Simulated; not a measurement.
## Changed inputs in constrained RPA: VS2 (1T sheet)

Wanted: the sensitivity and cost of U and J for VS2 (1T sheet).

Method: constrained RPA on LDA, plane waves, PAW.

### Step 1. The structure

The cell holds 3 atoms: 1 V and 2 S. Cell: a = 3.098 Å, b = 3.098 Å, c = 29.382 Å, α = 90.0°, β = 90.0°, γ = 120.0°. Vacuum lies along c.

The structure was relaxed with LDA. The structure was generated from a model, not taken from a measurement. The runs that relaxed it are not among those shown. The program's search for lower electronic states was switched off, so nothing shows that the state found is the lowest. The default PAW set here is soft_2. Its files were made with PBE. The Coulomb interaction is cut off across the vacuum.

### Step 2. Base: V t2g + anion p, bands v7 to c2, 6×6×1 mesh, medium accuracy

Constrained RPA screens the interaction with every transition except those inside the target bands, which a later many-body model would treat itself.

input.yaml reads:

```yaml
crystal:
  lattice:
    - [0.0, 2.19068703, 2.19068703]
    - [2.19068703, -2.19068703, 0.0]
    - [16.96351674, 16.96351674, -16.96351674]
  atoms:
    - { symbol: V, position: [0.0, 0.0, 0.3197713847] }
    - { symbol: S, position: [0.3333333333, 0.6666666667, 0.3693915421] }
    - { symbol: S, position: [0.6666666667, 0.3333333333, 0.2701512273] }
  periodic: [true, true, false]
kpoints:
  mp_grid: { grid: [9, 9, 1] }
hamiltonian:
  xc: lda
scf:
  occupations: { method: gaussian, width: 0.08 }
  n_extra_bands: 19
  max_iter: 150
  lower_state_search: "off"
output:
  crpa:
    kmesh: [6, 6, 1]
    target_bands: [v7, c2]
    projections:
      - { species: V, l: d, shell: 3, orbitals: [dxz, dyz, dxy] }
      - { species: S, l: p, shell: 3 }
  local_orbitals:
    kmesh: [12, 12, 1]
    orbitals:
      - { species: V, l: d, shell: 3, orbitals: [dxz, dyz, dxy] }
      - { species: S, l: p, shell: 3 }
    window: { bands: [v7, c2] }
    seedname: lo
```

On the command line:

```sh
$ dft run input.yaml --threads 8 --pin off --max-ram 14745MiB --backend cpu --events-out ev --progress --plain --runs-dir out
```

Numbers of over 12 decimals in the logs are rounded to 6 here.

What it wrote:

```text
scf.n_extra_bands = 19 over 13 filled bands (N_el = 25.0): the run solves 32 bands
Engine: dft, aarch64-unknown-linux-gnu
Pseudopotentials: kind: paw
Pseudopotential: V, paw, valence charge 13, recommended cutoff 420 eV (normal), V.paw
Pseudopotential: S, paw, valence charge 6, recommended cutoff 420 eV (normal), S.paw
Functional definition: SPW92
  exchange = slater_x
  correlation = pw_c
Crystal: 3 atoms, lattice volume = 244.229 Å³
Basis set: ecut = 420 eV, 4755 PW (Γ)
Bands: 32, of which v1, the nominal top of the filled ones, is band 13 counted from 1 (12 counted from 0)
Symmetry: 12 space group operations
Space group: P-3m1 (ITA 164), of the structure as read, at distance tolerance 6.3e-5 Å
k-points: 12 of 81
Non-local potential: V, projectors of the file, l = 0: 3, l = 1: 2, l = 2: 3, l = 3: 1
Non-local potential: S, projectors of the file, l = 0: 2, l = 1: 2, l = 2: 2
PAW form: soft (Blöchl's): semilocal exchange-correlation on the pseudo side does not see the compensation charge
PAW frozen core: V, regenerated for the run's functional, and the local potential with it (the file was generated under x = pbe(κ = 0.804, μ = 0.219515), c = pbe(β = 0.066725))
PAW frozen core: S, regenerated for the run's functional, and the local potential with it (the file was generated under x = pbe(κ = 0.804, μ = 0.219515), c = pbe(β = 0.066725))
PAW one-centre angular grid: V, 590 points (default); XC on 64 Gauss nodes
PAW one-centre angular grid: S, 110 points (default); XC on 64 Gauss nodes
Initial density: superposition of atomic densities (neutral atoms: chi_scale 0, normalization atom), corrected by the library's trained network
Initial wavefunctions: pseudopotential atomic-orbital guess
Functional: x = slater, c = lda
SCF iter   1: F=—  HF=-4602.248498 eV  |F-HF|=—  |Δ(HF+E_count)|=         —  Δρ=6.00e-3  dr2=1.52e-1  ethr=1.77e-3  ⟨swp⟩=11.9  Hψ=3201  notcnv=0  defer=93
preconditioner: auto → LDOS  [metal: Δε(μ)=0.024 eV  Ē_g=13.502 eV  σ=0.080 eV  W_gap=0.17  n_scr=16 (ndim 8)  ℏωp=9.8 eV  f_vac=0.766  D(μ)=6.94/eV (n_scr^D=20)  β→1.0]
SCF iter   2: F=—  HF=-4602.237923 eV  |F-HF|=—  |Δ(HF+E_count)|=   1.06e-2  Δρ=3.33e-3  dr2=4.89e-2  ethr=6.06e-4  ⟨swp⟩=1.2  Hψ=485  notcnv=0  defer=175
SCF iter   3: F=—  HF=-4602.235899 eV  |F-HF|=—  |Δ(HF+E_count)|=   2.02e-3  Δρ=2.09e-3  dr2=1.37e-2  ethr=1.96e-4  ⟨swp⟩=2.3  Hψ=303  notcnv=0  defer=175
SCF iter   4: F=—  HF=-4602.234578 eV  |F-HF|=—  |Δ(HF+E_count)|=   1.32e-3  Δρ=4.36e-4  dr2=1.25e-3  ethr=5.47e-5  ⟨swp⟩=3.0  Hψ=383  notcnv=0  defer=175
SCF iter   5: F=—  HF=-4602.234563 eV  |F-HF|=—  |Δ(HF+E_count)|=   1.58e-5  Δρ=1.67e-4  dr2=1.13e-4  ethr=5.02e-6  ⟨swp⟩=3.2  Hψ=361  notcnv=0  defer=175
[...]
cRPA screening: q 28/36 (q-point 15)
cRPA screening: q 30/36 (q-point 16)
cRPA screening: q 34/36 (q-point 17)
cRPA screening: q 36/36 (q-point 22)
SCF converged after 9 iterations
Free energy (F): -4602.234582 eV
Harris-Foulkes:  -4602.234582 eV  (|F-HF|=2.26e-10)
Internal energy: -4602.213912 eV  (E = F + TS)
E sigma→0 (E₀):  -4602.224247 eV
Entropy (-TS):   -0.020670 eV (-6.890 meV/atom)
Fermi energy:    -5.688880 eV
--- Per-component energies (eV) ---
  E_band       = -591.406337
  E_kinetic    = 553.587390
  E_local      = -42572.574265  (includes V_loc(G=0)·N_el)
  E_nonlocal   = 16.981569
  E_hartree    = 20980.678660
  E_xc         = -323.250185
  E_vxc        = -342.151621  (∫ρ·V_xc dr)
  E_paw        = -2198.596038  (= ΣΔE_a)
  E_vpaw       = -208.598608  (= ΣTr[D̂ρ^β])
  E_aug_tail   = 0.000244  (compensation charges beyond the density's cutoff)
  E_ewald      = 18940.306168
  E_core_change = 0.652545  (= ΣΔE_core)
  E_smearing   = -0.020670  (= −TS)
  E_closure    = -0.000000  (closes the sum)
  Σ components = -4602.234582   (vs F -4602.234582, Δ=0.00e0)
--- Band table (eV; the first three rows and the last of 12) ---
  k-point 0: bands = [... 9 lower, -7.9451, -5.7584, -5.7584, -5.5824, -4.9254, -4.9254, -1.9345, -1.9345, ... 15 higher]
  k-point 1: bands = [... 9 lower, -7.4265, -6.7049, -6.2502, -5.6817, -4.7117, -4.5357, -2.5691, -2.0878, ... 15 higher]
  k-point 2: bands = [... 9 lower, -8.3335, -7.1822, -6.7643, -5.9657, -4.4810, -4.3012, -3.0494, -2.2335, ... 15 higher]
  k-point 11: bands = [... 9 lower, -9.1957, -8.6222, -8.6222, -4.6032, -4.5471, -4.5471, -2.6481, -2.6481, ... 15 higher]
  the weakly bound empty levels are not read free of the cell's end (no_gap_told)
--- cRPA (band scheme, projected local orbitals): target bands 7..15 (1-based), 9 Wannier function(s), 6×6×1 mesh, 30 bands' worth read of 35 solved, ecut_chi 136.0 eV, v(q+G=0) probe_charge, pair densities all_electron ---
  χ-basis size per q: N_G = 817..903
  window electrons = 13.0000, filled by tetrahedron_uncorrected; constrained ε̄⁻¹(q = 0, 0) head = 0.669288; min gauge Gram eig = 0.3597
  Kanamori averages over each shell's own Wannier functions (sites counted from 0, functions from 1):
  Each shell's averages of U are screened by what lies outside the whole window alone: parameters of one model of all the shells.
    Site 0, 3D, 3 of 5 d orbitals (Wannier functions 1, 2, 3; wannier90's mr 2, 3, 5):
      screened: U = 5.0471 eV, U' = 4.0595 eV, J = 0.4860 eV
      screened, to within: U = 1.8e-2 eV, U' = 1.8e-2 eV, J = 8.1e-4 eV
      bare: V = 17.3014 eV, V' = 16.0344 eV, J = 0.6225 eV
    Site 1, 3P, 3 of 3 p orbitals (Wannier functions 4, 5, 6; wannier90's mr 1, 2, 3):
      screened: U = 4.5869 eV, U' = 3.6855 eV, J = 0.3651 eV
      screened, to within: U = 8.5e-3 eV, U' = 8.5e-3 eV, J = 7.5e-4 eV
      bare: V = 11.7934 eV, V' = 10.2385 eV, J = 0.5832 eV
    Site 2, 3P, 3 of 3 p orbitals (Wannier functions 7, 8, 9; wannier90's mr 1, 2, 3):
      screened: U = 4.5869 eV, U' = 3.6855 eV, J = 0.3651 eV
      screened, to within: U = 8.5e-3 eV, U' = 8.5e-3 eV, J = 7.5e-4 eV
      bare: V = 11.7934 eV, V' = 10.2385 eV, J = 0.5832 eV
  Hermiticity witness max|P − P†| over intra, direct and exchange elements: 1.24e-14 eV (screened), 9.73e-17 eV (bare)
  Reality witness max|Im| over intra, direct and exchange elements: 2.03e-12 eV (screened), 4.36e-12 eV (bare)
```

Wall time 93 s (8 threads of Arm Neoverse V2, shared host); peak memory 2.3 GiB.

Numbers from this step:

* U: 5.047 eV
* U prime (inter-orbital): 4.059 eV
* J: 0.4860 eV
* bare V: 17.30 eV
* bare J: 0.6225 eV
* stated bound on U: 0.01797 eV
* U over bare V: 0.2917
* electrons in the window: 13.00
* head of the constrained inverse dielectric matrix: 0.6693
* least eigenvalue of the projection's overlap: 0.3597
* target functions: 9
* bands in the sums: 30
* r.m.s. miss of the model bands: 0.001427 eV
* width of the target bands: 8.196 eV
* weight of the projected orbitals in the window: 0.9549

On the V t2g shell, screening brings the on-site interaction from 17.3 eV down to U = 5.05 eV.

### Step 3. Changed: 9×9×1 mesh

input.yaml: that of step 2 with these lines changed.

```diff
@@ -21,3 +21,3 @@
   crpa:
-    kmesh: [6, 6, 1]
+    kmesh: [9, 9, 1]
     target_bands: [v7, c2]
@@ -26,8 +26 @@
       - { species: S, l: p, shell: 3 }
-  local_orbitals:
-    kmesh: [12, 12, 1]
-    orbitals:
-      - { species: V, l: d, shell: 3, orbitals: [dxz, dyz, dxy] }
-      - { species: S, l: p, shell: 3 }
-    window: { bands: [v7, c2] }
-    seedname: lo
```

What it wrote:

```text
[...]
Crystal: 3 atoms, lattice volume = 244.229 Å³
Basis set: ecut = 420 eV, 4755 PW (Γ)
Bands: 32, of which v1, the nominal top of the filled ones, is band 13 counted from 1 (12 counted from 0)
Symmetry: 12 space group operations
[...]
k-points: 12 of 81
[...]
SCF iter   1: F=—  HF=-4602.248498 eV  |F-HF|=—  |Δ(HF+E_count)|=         —  Δρ=6.00e-3  dr2=1.52e-1  ethr=1.77e-3  ⟨swp⟩=11.9  Hψ=3201  notcnv=0  defer=93
[...]
SCF iter   9: F=-4602.234582 eV  HF=-4602.234582 eV  |F-HF|=2.26e-10  |Δ(HF+E_count)|=  7.90e-10  Δρ=7.39e-7  dr2=2.76e-9  ethr=4.00e-10  ⟨swp⟩=17.4  Hψ=3441  notcnv=0
SCF 1 converged in 9 iterations: F = -4602.234582 eV  dr2 = 2.76e-9
[...]
NSCF: frozen V_eff on 12 k-points
[...]
cRPA screening: q 1/81
cRPA screening: q 2/81
cRPA screening: q 6/81 (q-point 3)
cRPA screening: q 10/81 (q-point 4)
cRPA screening: q 14/81 (q-point 5)
[...]
k-point 11: bands = [... 9 lower, -9.1957, -8.6222, -8.6222, -4.6032, -4.5471, -4.5471, -2.6481, -2.6481, ... 15 higher]
  the weakly bound empty levels are not read free of the cell's end (no_gap_told)
[...]
χ-basis size per q: N_G = 817..903
[...]
Site 0, 3D, 3 of 5 d orbitals (Wannier functions 1, 2, 3; wannier90's mr 2, 3, 5):
      screened: U = 5.0703 eV, U' = 4.0813 eV, J = 0.4868 eV
      screened, to within: U = 1.9e-2 eV, U' = 1.9e-2 eV, J = 7.9e-4 eV
      bare: V = 17.3091 eV, V' = 16.0408 eV, J = 0.6231 eV
    Site 1, 3P, 3 of 3 p orbitals (Wannier functions 4, 5, 6; wannier90's mr 1, 2, 3):
      screened: U = 4.5935 eV, U' = 3.6929 eV, J = 0.3648 eV
      screened, to within: U = 8.2e-3 eV, U' = 8.2e-3 eV, J = 7.1e-4 eV
      bare: V = 11.7757 eV, V' = 10.2214 eV, J = 0.5829 eV
    Site 2, 3P, 3 of 3 p orbitals (Wannier functions 7, 8, 9; wannier90's mr 1, 2, 3):
      screened: U = 4.5935 eV, U' = 3.6929 eV, J = 0.3648 eV
      screened, to within: U = 8.2e-3 eV, U' = 8.2e-3 eV, J = 7.1e-4 eV
      bare: V = 11.7757 eV, V' = 10.2214 eV, J = 0.5829 eV
[...]
[key lines of the parts left out:]
SCF converged after 9 iterations
Free energy (F): -4602.234582 eV
Fermi energy:    -5.688880 eV
```

The job ended after 6.4 min (8 threads; peak memory 2.4 GiB; 48 min of CPU time).

Numbers from this step:

```
U                                                 : 5.070 eV
U prime (inter-orbital)                           : 4.081 eV
J                                                 : 0.4868 eV
bare V                                            : 17.31 eV
bare J                                            : 0.6231 eV
stated bound on U                                 : 0.01816 eV
U over bare V                                     : 0.2929
electrons in the window                           : 13.00
head of the constrained inverse dielectric matrix : 0.6952
least eigenvalue of the projection's overlap      : 0.3597
target functions                                  : 9
bands in the sums                                 : 30
width of the target bands                         : 8.196 eV
weight of the projected orbitals in the window    : 0.9549
```

On the V t2g shell, screening brings the on-site interaction from 17.3 eV down to U = 5.07 eV.

### Step 4. Changed: accuracy low

input.yaml: that of step 3 with these lines changed.

```diff
@@ -21,3 +21,3 @@
   crpa:
-    kmesh: [9, 9, 1]
+    kmesh: [6, 6, 1]
     target_bands: [v7, c2]
@@ -26 +26,2 @@
       - { species: S, l: p, shell: 3 }
+    accuracy: low
```

What it wrote:

```text
[...]
Crystal: 3 atoms, lattice volume = 244.229 Å³
Basis set: ecut = 420 eV, 4755 PW (Γ)
Bands: 32, of which v1, the nominal top of the filled ones, is band 13 counted from 1 (12 counted from 0)
Symmetry: 12 space group operations
[...]
k-points: 12 of 81
[...]
screened: U = 4.5783 eV, U' = 3.6783 eV, J = 0.3647 eV
      screened, to within: U = 7.9e-2 eV, U' = 7.9e-2 eV, J = 5.6e-3 eV
      bare: V = 11.7934 eV, V' = 10.2385 eV, J = 0.5832 eV
    Site 2, 3P, 3 of 3 p orbitals (Wannier functions 7, 8, 9; wannier90's mr 1, 2, 3):
      screened: U = 4.5783 eV, U' = 3.6783 eV, J = 0.3647 eV
      screened, to within: U = 7.9e-2 eV, U' = 7.9e-2 eV, J = 5.6e-3 eV
      bare: V = 11.7934 eV, V' = 10.2385 eV, J = 0.5832 eV
[...]
[key lines of the parts left out:]
SCF converged after 9 iterations
Free energy (F): -4602.234582 eV
Fermi energy:    -5.688880 eV
```

The job ended after 79 s (8 threads; peak memory 2.3 GiB).

This step gave:

- U: 5.025 eV
- U prime (inter-orbital): 4.040 eV
- J: 0.4846 eV
- bare V: 17.30 eV
- bare J: 0.6225 eV
- stated bound on U: 0.1039 eV
- U over bare V: 0.2904
- electrons in the window: 13.00
- head of the constrained inverse dielectric matrix: 0.6693
- least eigenvalue of the projection's overlap: 0.3597
- target functions: 9
- bands in the sums: 30
- width of the target bands: 8.196 eV
- weight of the projected orbitals in the window: 0.9549

On the V t2g shell, screening brings the on-site interaction from 17.3 eV down to U = 5.02 eV.

### Step 5. Changed: smooth pair densities

input.yaml: that of step 4 with these lines changed.

```diff
@@ -26,2 +26,2 @@
       - { species: S, l: p, shell: 3 }
-    accuracy: low
+    pair_densities: pseudo
```

What it wrote:

```text
[...]
Crystal: 3 atoms, lattice volume = 244.229 Å³
Basis set: ecut = 420 eV, 4755 PW (Γ)
Bands: 32, of which v1, the nominal top of the filled ones, is band 13 counted from 1 (12 counted from 0)
Symmetry: 12 space group operations
[...]
k-points: 12 of 81
[...]
screened, sum over states alone: U = 5.0704 eV, U' = 3.9282 eV, J = 0.4657 eV
      bare: V = 11.7934 eV, V' = 10.2385 eV, J = 0.5832 eV
    Site 2, 3P, 3 of 3 p orbitals (Wannier functions 7, 8, 9; wannier90's mr 1, 2, 3):
      screened: U = 4.5942 eV, U' = 3.6871 eV, J = 0.3681 eV
      screened, to within: U = 3.2e-3 eV, U' = 3.2e-3 eV, J = 2.5e-4 eV
      screened, sum over states alone: U = 5.0704 eV, U' = 3.9282 eV, J = 0.4657 eV
      bare: V = 11.7934 eV, V' = 10.2385 eV, J = 0.5832 eV
[...]
[key lines of the parts left out:]
SCF converged after 9 iterations
Free energy (F): -4602.234582 eV
Fermi energy:    -5.688880 eV
```

Wall time 1.8 min (8 threads); peak memory 2.2 GiB.

Numbers from this step:

| Item | Value |
| --- | --- |
| U | 5.076 eV |
| U prime (inter-orbital) | 4.058 eV |
| J | 0.5014 eV |
| bare V | 17.30 eV |
| bare J | 0.6225 eV |
| stated bound on U | 0.01071 eV |
| U over bare V | 0.2934 |
| electrons in the window | 13.00 |
| head of the constrained inverse dielectric matrix | 0.6695 |
| least eigenvalue of the projection's overlap | 0.3597 |
| target functions | 9 |
| bands in the sums | 30 |
| width of the target bands | 8.196 eV |
| weight of the projected orbitals in the window | 0.9549 |

On the V t2g shell, screening brings the on-site interaction from 17.3 eV down to U = 5.08 eV.

### Step 6. Changed: orbitals of another atom

input.yaml: that of step 5 with these lines changed.

```diff
@@ -23,5 +23,2 @@
     target_bands: [v7, c2]
-    projections:
-      - { species: V, l: d, shell: 3, orbitals: [dxz, dyz, dxy] }
-      - { species: S, l: p, shell: 3 }
-    pair_densities: pseudo
+    projections: [{ species: S, l: p }]
```

What it wrote:

```text
Error: invalid value for `output.crpa.projections`: 6 orbital(s) selected but the target window spans 9 band(s); name one orbital per band of it
```

Wall time 0.09 s (8 threads); peak memory 0.083 GiB.

The input was rejected at the start.

The program's message: “Error: invalid value for `output.crpa.projections`: 6 orbital(s) selected but the target window spans 9 band(s); name one orbital per band of it”

The fault put into this input: trial orbitals that do not match the target bands.

(Part 1 of 2 ends here.)

[Paths, hosts, dates, memory and timing lines, banners, echoed tables and standing remarks are left out of the program output.]

[Logs are printed without paths, hosts, clocks, repeated set-up lines and the standing remarks that a program may print on its own settings, such as how far it seeks lower states.]

[Runs of the session that timed out or met a known fault of the program may be left out.]

[Hosts, paths, dates, database ids (printed as entryN), source tags and the programs' standing remarks are cut or masked in the printed files.]
